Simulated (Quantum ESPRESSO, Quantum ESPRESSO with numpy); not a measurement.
# AlN: Seebeck coefficient, 900 K against p-type doping, fitted and tested on a withheld row

The structure was built from a prototype and need not be the compound's stable phase.

System: AlN, 1 Al and 1 N in the cell, space group F-43m. Cell as run: a = 3.097, b = 3.097, c = 3.097 Å, angles 60.0, 60.0, 60.0°, 2 atoms. From the study “Carriers in AlN”.

Method: DFT PBEsol, scalar-relativistic, plane waves, GBRV ultrasoft pseudopotentials (Quantum ESPRESSO 7.5). Settings shared by all rows: cutoff 45 Ry. Semilocal functionals usually give gaps that are too small, and light masses that are too light along with them. Without spin–orbit coupling the valence top is threefold; the coupling would split off one band and change the heavy-hole masses.

Mean of the diagonal.

Computed values, one withheld:

```csv
p-type doping (cm⁻³),"Seebeck coefficient, 900 K (μV/K)"
1.000e17,1057.0
1.000e18,858.6
3.000e18,763.9
1.000e19,?
3.000e19,565.6
1.000e20,462.1
3.000e20,368.3
1.000e21,267.4
```

Fit the rows given and predict the Seebeck coefficient, 900 K at p-type doping = 1.000e19 cm⁻³.

**Law.** For a non-degenerate semiconductor the Seebeck coefficient moves by (k/e) ln 10 = 198 μV/K for each decade of carriers, a straight line in log10 n. Only rows with |S| over 200 μV/K (a picked bound, near the onset of degeneracy) and past any maximum of |S| are used. In symbols, S = c0 + c1 log10 n, with Seebeck coefficient, 900 K in μV/K.

**Fit.** Least squares on 7 rows: the means are 19.2044 for log10 n and 620.414 for the value; the sums about the means are Sxx = 12.39 and Sxy = -2449.26. So c1 = Sxy/Sxx = -197.68 and c0 = 620.414 − c1 × 19.2044 = 4416.74.

```csv
p-type doping (cm⁻³),log10 n,computed,fit,computed − fit
1.000e17,17,1057.0,1056.18,0.82
1.000e18,18,858.6,858.50,0.10
3.000e18,18.477,763.9,764.21,-0.31
3.000e19,19.477,565.6,566.53,-0.93
1.000e20,20,462.1,463.14,-1.04
3.000e20,20.477,368.3,368.85,-0.55
1.000e21,21,267.4,265.46,1.94
```

The slope is -198 μV/K a decade, 100 % of the non-degenerate 198.

**Prediction.** At p-type doping = 1.000e19 cm⁻³, log10 n = 19, so the law predicts 660.82 μV/K. The computed value is 660.2 μV/K, 0.62 below the prediction (0.1 % of it). The row lies between fitted rows, so this is an interpolation. The miss is smaller than the rms residual of the fit, 0.98.

Measured cost of this study's runs, whether or not they are used above (Quantum ESPRESSO's pw.x, PBEsol, AlN, 2 atoms, cutoff 45 Ry), all on 8 MPI ranks of Arm Neoverse V1, shared host:

| run | k-mesh | dense mesh | runs | wall time |
| --- | --- | --- | --- | --- |
| SCF | 8×8×8 | – | 2 | 1.3 to 1.6 s each |
| cell relaxation | 8×8×8 | – | 1 | 2.5 s |
| states at fixed density | 18×18×18 | 18×18×18 | 1 | 2.6 s |
| bands at fixed density | – | – | 2 | 1.4 to 2.8 s each |

Each time is that of one step. Some steps read the files of earlier runs, which need not all be listed here.

[Launcher and loader lines and one remark on files are left out of these logs.]

[Logs are printed without paths, hosts, clocks, repeated set-up lines and the standing remarks that a program may print on its own settings, such as how far it seeks lower states.]

[Hosts, paths, dates, database ids (printed as entryN), source tags and the programs' standing remarks are cut or masked in the printed files.]
